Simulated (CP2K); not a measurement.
# Core excitations of sulfur tetrafluoride

Where do the core excitations of sulfur tetrafluoride lie (S L₂,₃ and F K edges), and which settings decide that?

Main program and level: CP2K 2026.2; linear-response TDDFT with core-valence separation, all-electron GAPW.

## Step 1: The starting structure

Bond lengths: F1–S2 1.661 Å, S2–F3 1.661 Å, S2–F4 1.584 Å, S2–F5 1.584 Å. Angles: F1–S2–F3 174.5°, F1–S2–F4 88.3°, F1–S2–F5 88.3°, F3–S2–F4 88.3°, F3–S2–F5 88.3°, F4–S2–F5 102.1°.

## Step 2: Geometry

The start structure is a rough guess, built from the bonding pattern.

File run.inp:

```
&GLOBAL
  PROJECT mol
  RUN_TYPE GEO_OPT
  PRINT_LEVEL LOW
  PREFERRED_DIAG_LIBRARY SCALAPACK
&END GLOBAL
&MOTION
  &GEO_OPT
    OPTIMIZER BFGS
    MAX_ITER 60
    MAX_FORCE 6.0E-4
    MAX_DR 6.0E-3
    RMS_DR 3.0E-3
  &END GEO_OPT
&END MOTION
&FORCE_EVAL
  &DFT
    BASIS_SET_FILE_NAME BASIS_MOLOPT_UZH
    POTENTIAL_FILE_NAME POTENTIAL_UZH
    CHARGE 0
    &MGRID
      CUTOFF 320
      REL_CUTOFF 40
    &END MGRID
    &SCF
      EPS_SCF 1.0E-6
      MAX_SCF 60
    &END SCF
    &XC
      &XC_FUNCTIONAL PBE
      &END XC_FUNCTIONAL
    &END XC
  &END DFT
  &SUBSYS
    &CELL
      ABC 11 11 11
      PERIODIC XYZ
    &END CELL
    &TOPOLOGY
      &CENTER_COORDINATES
      &END CENTER_COORDINATES
    &END TOPOLOGY
    &COORD
      F    -0.350800    0.000000    1.659000
      S    -0.429800    0.000000    0.000000
      F    -0.350800    0.000000   -1.659000
      F     0.565600    1.232400    0.000000
      F     0.565600   -1.232400    0.000000
    &END COORD
    &KIND F
      BASIS_SET TZV2P-MOLOPT-PBE-GTH-q7
      POTENTIAL GTH-PBE-q7
    &END KIND
    &KIND S
      BASIS_SET TZV2P-MOLOPT-PBE-GTH-q6
      POTENTIAL GTH-PBE-q6
    &END KIND
  &END SUBSYS
&END FORCE_EVAL
```

On the command line:

```sh
> OMP_NUM_THREADS=2 cp2k.psmp -i run.inp -o run.out
```

Numbers of over 12 decimals in the logs are rounded to 6 here.

Output:

```text
 [... set-up and first SCF ...]
    14 DIIS/Diag.  0.17E-05    0.8     0.00000072      -107.1623078537 -5.73E-12
  *** SCF run converged in    14 steps ***
  Electronic density on regular grids:        -33.9999994901        0.0000005099
  Core density on regular grids:               33.9999999990       -0.0000000010
  Total charge density on r-space grids:        0.0000005088
  Total charge density g-space grids:           0.0000005088
  Overlap energy of the core charge distribution:               7.02892e-09
[...]
Total charge density on r-space grids:        0.0000045978
  Total charge density g-space grids:           0.0000045978
  Overlap energy of the core charge distribution:               7.41517e-09
  Self energy of the core charge distribution:               -281.586052
  Core Hamiltonian energy:                                     77.862914
  Hartree energy:                                             117.472274
  Exchange-correlation energy:                                -20.912986
  Total energy:                                              -107.163850
 ENERGY| Total FORCE_EVAL ( QS ) energy [hartree]           -107.163850
```

Elapsed: 3.5 min, on 2 threads of Arm Neoverse V1, shared host; peak memory 0.73 GiB; 5.8 min of CPU time.

The optimisation converged. Bond lengths (Å): F1–S2 1.692, S2–F3 1.692, S2–F4 1.579, S2–F5 1.579.

## Step 3: S L₂,₃ edge, PBEh(45%), aug-cc-pVTZ

One atom of each bonding pattern is excited: S2 (bonded to 4 F).

File run.inp:

```
&GLOBAL
  PROJECT mol
  RUN_TYPE ENERGY
  PRINT_LEVEL LOW
  PREFERRED_DIAG_LIBRARY SCALAPACK
&END GLOBAL
&FORCE_EVAL
  &DFT
    BASIS_SET_FILE_NAME EMSL_BASIS_SETS
    POTENTIAL_FILE_NAME POTENTIAL
    AUTO_BASIS RI_XAS MEDIUM
    CHARGE 0
    &MGRID
      CUTOFF 300
      REL_CUTOFF 50
      NGRIDS 5
    &END MGRID
    &QS
      METHOD GAPW
    &END QS
    &POISSON
      PERIODIC NONE
      PSOLVER WAVELET
    &END POISSON
    &SCF
      SCF_GUESS ATOMIC
      EPS_SCF 1.0E-07
      MAX_SCF 60
    &END SCF
    &RELATIVISTIC
      METHOD ZORA
      ZORA_TYPE MP
      TRANSFORMATION ATOM
    &END RELATIVISTIC
    &XC
      &XC_FUNCTIONAL
        &HYB_GGA_XC_PBEH
          _BETA 0.45
        &END HYB_GGA_XC_PBEH
      &END XC_FUNCTIONAL
      &HF
        FRACTION 0.45
        &MEMORY
          MAX_MEMORY 3000
        &END MEMORY
      &END HF
    &END XC
    &XAS_TDP
      &DONOR_STATES
        DEFINE_EXCITED BY_INDEX
        ATOM_LIST 2
        STATE_TYPES 2p
        N_SEARCH 9
        LOCALIZE
      &END DONOR_STATES
      TAMM_DANCOFF T
      N_EXCITED 16
      EXCITATIONS RCS_SINGLET
      EXCITATIONS RCS_TRIPLET
      SOC
      GRID S 150 200
      &KERNEL
        RI_REGION 3
        &XC_FUNCTIONAL
          &HYB_GGA_XC_PBEH
            _BETA 0.45
          &END HYB_GGA_XC_PBEH
        &END XC_FUNCTIONAL
        &EXACT_EXCHANGE
          FRACTION 0.45
        &END EXACT_EXCHANGE
      &END KERNEL
    &END XAS_TDP
    &LOCALIZE
    &END LOCALIZE
  &END DFT
  &SUBSYS
    &CELL
      ABC 12 12 12
      PERIODIC NONE
    &END CELL
    &TOPOLOGY
      &CENTER_COORDINATES
      &END CENTER_COORDINATES
    &END TOPOLOGY
    &COORD
      F    -0.369523   -0.000906    1.690590
      S    -0.440119    0.000010   -0.000087
      F    -0.369455    0.001179   -1.690718
      F     0.589733    1.197546    0.000428
      F     0.589364   -1.197829   -0.000212
    &END COORD
    &KIND F
      BASIS_SET aug-cc-pVTZ
      POTENTIAL ALL
    &END KIND
    &KIND S
      BASIS_SET aug-cc-pVTZ
      POTENTIAL ALL
    &END KIND
  &END SUBSYS
&END FORCE_EVAL
```

Output:

```text
[banner, memory and clock lines left out]
 [... set-up lines ...]
 [... banner ...]
 TOTAL NUMBERS AND MAXIMUM NUMBERS
  Total number of            - Atomic kinds:                                   2
                             - Atoms:                                          5
                             - Shell sets:                                    65
                             - Shells:                                        72
                             - Primitive Cartesian functions:                119
                             - Cartesian basis functions:                    279
                             - Spherical basis functions:                    234
  Maximum angular momentum of the orbital basis functions:                     3
 SCF PARAMETERS         Density guess:                                    ATOMIC
                        max_scf:                                              60
                        max_scf_history:                                       0
                        max_diis:                                              4
                        eps_scf:                                        1.00E-07
                        eps_scf_history:                                0.00E+00
                        eps_diis:                                       1.00E-01
                        eps_eigval:                                     1.00E-05
                        level_shift [a.u.]:                             0.000000
                        Mixing method:                           DIRECT_P_MIXING
                        No outer SCF
 Extrapolation method: initial_guess
 Number of electrons:                                                         52
 Number of occupied orbitals:                                                 26
 Number of molecular orbitals:                                                26
 Number of orbital functions:                                                234
 Number of independent orbital functions:                                    234
 SCF WAVEFUNCTION OPTIMIZATION
  Step     Update method      Time    Convergence         Total energy    Change
     1 P_Mix/Diag. 0.40E+00   26.8     0.50716760      -799.8020435038 -8.00E+02
     2 P_Mix/Diag. 0.40E+00    3.2     0.20932908      -799.4601782596  3.42E-01
     3 P_Mix/Diag. 0.40E+00    3.2     0.12391785      -799.3000025567  1.60E-01
     4 P_Mix/Diag. 0.40E+00    3.2     0.07267948      -799.2241444385  7.59E-02
     5 DIIS/Diag.  0.73E-02    3.2     0.04432876      -799.1863639937  3.78E-02
     6 DIIS/Diag.  0.39E-02    3.2     0.01335385      -799.1414325840  4.49E-02
     7 DIIS/Diag.  0.12E-01    3.1     0.01685707      -799.1409043864  5.28E-04
     8 DIIS/Diag.  0.21E-02    3.1     0.00363878      -799.1414828698 -5.78E-04
     9 DIIS/Diag.  0.28E-03    3.1     0.00002924      -799.1415023409 -1.95E-05
    10 DIIS/Diag.  0.90E-04    3.2     0.00002946      -799.1415023761 -3.52E-08
    11 DIIS/Diag.  0.82E-05    3.2     0.00000532      -799.1415023809 -4.79E-09
    12 DIIS/Diag.  0.43E-05    3.2     0.00000406      -799.1415023812 -2.78E-10
    13 DIIS/Diag.  0.34E-05    3.2     0.00000104      -799.1415023812 -3.35E-11
    14 DIIS/Diag.  0.12E-05    3.2     0.00000023      -799.1415023812 -7.16E-12
    15 DIIS/Diag.  0.10E-05    3.2     0.00000010      -799.1415023812  5.68E-13
    16 DIIS/Diag.  0.22E-06    3.1     0.00000010      -799.1415023812 -4.55E-13
  *** SCF run converged in    16 steps ***
  Electronic density on regular grids:        -34.9027071829       17.0972928171
  Core density on regular grids:               52.0000000000        0.0000000000
  Hard and soft densities (Lebedev):         -114.8121538437      -97.7148606187
  Total Rho_soft + Rho1_hard - Rho1_soft      -52.0000004079
  Total charge density (r-space):              -0.0000004079
  Total Rho_soft + Rho0_soft (g-space):        -0.0000007058
  Overlap energy of the core charge distribution:               2.92393e-08
  Self energy of the core charge distribution:               -590.197051
  Core Hamiltonian energy:                                   -249.011861
  Hartree energy:                                              83.823878
  Exchange-correlation energy:                                -12.316483
  Hartree-Fock Exchange energy:                               -29.383502
  GAPW| Exc from hard and soft atomic rho1:                   -25.443848
  GAPW| local Eh = 1 center integrals:                         23.387365
  Total energy:                                              -799.141502
  !===========================================================================!
  !                              XAS TDP                                      !
  !    Starting TDDFPT driven X-rays absorption spectroscopy calculations     !
  !===========================================================================!
  # Create and initialize the XAS_TDP environment
 LOCALIZE| The spread relative to a set of orbitals is computed
 LOCALIZE| Orbitals to be localized: Those with index between          1 and        9
 LOCALIZE| Spread defined by the Berry phase operator
 LOCALIZE| Optimal unitary transformation generated by Jacobi algorithm
  XAS_TDP| Reference calculation: Restricted Closed-Shell Kohn-Sham
  XAS_TDP| Tamm-Dancoff Approximation (TDA): On
  XAS_TDP| Transition Dipole Representation: VELOCITY
  XAS_TDP| EPS_PGF_XAS: 1.0E-05 (= EPS_PGF_ORB)
  XAS_TDP| EPS_FILTER: 1.0E-10
  XAS_TDP| Radial Grid(s) Info: Kind,  na,  nr
                                   S, 150, 200
  XAS_TDP| RI Region's Radius:  3.00 Ang
  XAS_TDP| XC Kernel Functional(s) used for the kernel:
 [... set-up lines ...]
  XAS_TDP| Exact Exchange Kernel: Yes
  EXACT_EXCHANGE| Scale: 0.450
  EXACT_EXCHANGE| Potential : Coulomb
  EXACT_EXCHANGE| EPS_SCREENING: 1.0E-08
  XAS_TDP| Overlap matrix occupation:  1.00
  # Localizing core orbitals for better identification
    Spread Functional     sum_in -w_i ln(|z_in|^2)    sum_in w_i(1-|z_in|^2)
                          sum_in w_i(1-|z_in|^2)/n
    Initial Spread (Berry) :                 2.1377377346        2.1218758656
                                             0.2357639851
    Localization by iterative Jacobi rotation
    Localization  for spin   1 converged in   3726 iterations
    Spread Functional     sum_in -w_i ln(|z_in|^2)    sum_in w_i(1-|z_in|^2)
                          sum_in w_i(1-|z_in|^2)/n
    Total Spread (Berry) :                   0.9705252429        0.9684316716
                                             0.1076035191
  # Diagonalize localized MOs wrt the KS matrix in the subspace of each excited
    atom for better donor state identification.
  # Assign the relevant subset of the    9  lowest energy MOs to excited atoms
                    Associated    Associated        Distance to   MO spread (Ang^2)
  Spin  MO index    atom index     atom kind    MO center (Ang)   -w_i ln(|z_ij|^2)
     1         1             2             S          7.534E-06           3.546E-03
     1         6             2             S          5.054E-03           7.556E-02
     1         7             2             S          4.406E-04           6.809E-02
     1         8             2             S          2.520E-04           6.805E-02
     1         9             2             S          4.399E-03           6.788E-02
  # Integrating the xc kernel on the atomic grids ...
      Excited atom, natoms in RI_REGION:
                 2                    5
  # Computing the RI 3-center Coulomb integrals ...
  # Computing the RI 3-center Exchange integrals for batch    1(/   1) of 1 atoms of kind: S
  # Start of calculations for donor state of type 2p for atom   2 of kind S
    The following localized MO(s) have been associated with the donor state(s)
    based on the overlap with the components of a minimal STO basis:
                                             Spin   MO index     overlap(sum)
                                                1          7          1.00510
                                                1          8          1.00506
                                                1          9          1.00152
    The next best overlap for spin 1 is 0.01911 for MO with index    6
    Mulliken population analysis retricted to the associated MO(s) yields:
                                                  Spin  MO index     charge
                                                     1         7      1.011
                                                     1         8      1.011
                                                     1         9      1.007
    Calculations done:
    First singlet XAS excitation energy (eV):                166.309741
    First triplet XAS excitation energy (eV):                165.646980
    First SOC XAS excitation energy (eV):                    165.374559
  !===========================================================================!
  !     End of TDDFPT driven X-rays absorption spectroscopy calculations      !
  !===========================================================================!
 ENERGY| Total FORCE_EVAL ( QS ) energy [hartree]           -799.141502
```

Elapsed: 90 s, on 2 threads; peak memory 3 GiB; 2.7 min of CPU time.

234 basis functions. The leading line of an atom is its first one with 35 % of the strongest within 2.5 eV of its lowest line over the strength cut. The first lines with a strength over 0.0003, states within 0.01 eV together:

```csv
atom,energy (eV),states,"strength, one atom"
S2 (bonded to 4 F),165.83,2,0.0022
,166.16,1,0.0016
,166.86,1,0.0023
,167.39,1,0.0055
,167.85,1,0.0004
,168.38,1,0.0020
,168.46,1,0.0048
```

Broadened with Gaussians of full width 0.5 eV, alike atoms added (oscillator strength per eV; rows of zeros left out):

| E (eV) | sum |
| --- | --- |
| 165.50 | 0.002 |
| 165.75 | 0.004 |
| 166.00 | 0.005 |
| 166.25 | 0.003 |
| 166.50 | 0.002 |
| 166.75 | 0.004 |
| 167.00 | 0.005 |
| 167.25 | 0.009 |
| 167.50 | 0.009 |
| 167.75 | 0.004 |
| 168.00 | 0.003 |
| 168.25 | 0.010 |
| 168.50 | 0.015 |
| 168.75 | 0.008 |
| 169.00 | 0.004 |
| 169.25 | 0.013 |
| 169.50 | 0.033 |
| 169.75 | 0.025 |
| 170.00 | 0.007 |
| 170.25 | 0.002 |
| 172.75 | 0.001 |
| 173.00 | 0.004 |
| 173.25 | 0.004 |
| 173.50 | 0.002 |
| 173.75 | 0.001 |
| 174.00 | 0.003 |
| 174.25 | 0.005 |
| 174.50 | 0.003 |
| 175.25 | 0.001 |
| 175.50 | 0.001 |
| 175.75 | 0.001 |
| 176.00 | 0.001 |
| 176.25 | 0.004 |
| 176.50 | 0.006 |
| 176.75 | 0.005 |
| 177.00 | 0.003 |
| 177.25 | 0.013 |
| 177.50 | 0.035 |
| 177.75 | 0.037 |
| 178.00 | 0.039 |
| 178.25 | 0.035 |
| 178.50 | 0.023 |
| 178.75 | 0.025 |
| 179.00 | 0.023 |

## Step 4: GW2X correction, S L₂,₃ edge

Changed: GW2X switched on. The orbitals of the earlier run with this functional and basis are copied in, so most of the SCF is skipped.

run.inp, as its differences from that of step 3:

```diff
@@ -25,3 +25,3 @@
     &SCF
-      SCF_GUESS ATOMIC
+      SCF_GUESS RESTART
       EPS_SCF 1.0E-07
@@ -72,2 +72,4 @@
       &END KERNEL
+      &GW2X
+      &END GW2X
     &END XAS_TDP
```

Output:

```text
 [... SCF ...]
 Total energy:                                              -799.141502
 [...]
  # Start of calculations for donor state of type 2p for atom   2 of kind S
    The following localized MO(s) have been associated with the donor state(s)
    based on the overlap with the components of a minimal STO basis:
                                             Spin   MO index     overlap(sum)
                                                1          7          1.00510
                                                1          8          1.00506
                                                1          9          1.00152
    The next best overlap for spin 1 is 0.01911 for MO with index    6
    Mulliken population analysis retricted to the associated MO(s) yields:
                                                  Spin  MO index     charge
                                                     1         7      1.011
                                                     1         8      1.011
                                                     1         9      1.007
    - GW2X correction for donor MO with spin  1 and MO index    7:
                             iteration                convergence (eV)
                                     1                        9.570161
                                     2                        0.898377
                                     3                        0.027374
                                     4                        0.000036
      Final GW2X shift for this donor MO (eV):   2.716317
    - GW2X correction for donor MO with spin  1 and MO index    8:
                             iteration                convergence (eV)
[...]
Final GW2X shift for this donor MO (eV):   2.752255
    - GW2X correction for donor MO with spin  1 and MO index    9:
                             iteration                convergence (eV)
[...]
5                        0.078674
                                     6                        0.003728
      Final GW2X shift for this donor MO (eV):   2.827434
    Calculations done:
    First singlet XAS excitation energy (eV):                169.137161
    First triplet XAS excitation energy (eV):                168.364096
    First SOC XAS excitation energy (eV):                    168.107536
    Ionization potentials for XPS (GW2X + SOC):              178.608459
                                                             177.532107
                                                             177.490200
  !===========================================================================!
  !     End of TDDFPT driven X-rays absorption spectroscopy calculations      !
  !===========================================================================!
 ENERGY| Total FORCE_EVAL ( QS ) energy [hartree]           -797.294341
```

The job ended after 47 s (2 threads; peak memory 3.4 GiB; 85 s of CPU time).

The closing ENERGY line (-797.294 Ha) differs from the SCF total energy (-799.142 Ha); it is printed after the GW2X step and isn't used here.

The lowest line over the strength cut lies at 168.62 eV, against 165.83 eV (PBEh(45%), aug-cc-pVTZ).

Core ionisation energies at this level: S2 177.49/177.53/178.61 eV; the 2p½ level lies 1.10 eV above the 2p3/2 pair.

(Part 1 of 3 ends here.)

[Banner, clock and machine lines of the logs are left out without a mark of their own.]

[Logs are printed without paths, hosts, clocks, repeated set-up lines and the standing remarks that a program may print on its own settings, such as how far it seeks lower states.]

[Hosts, paths, dates, database ids (printed as entryN), source tags and the programs' standing remarks are cut or masked in the printed files.]
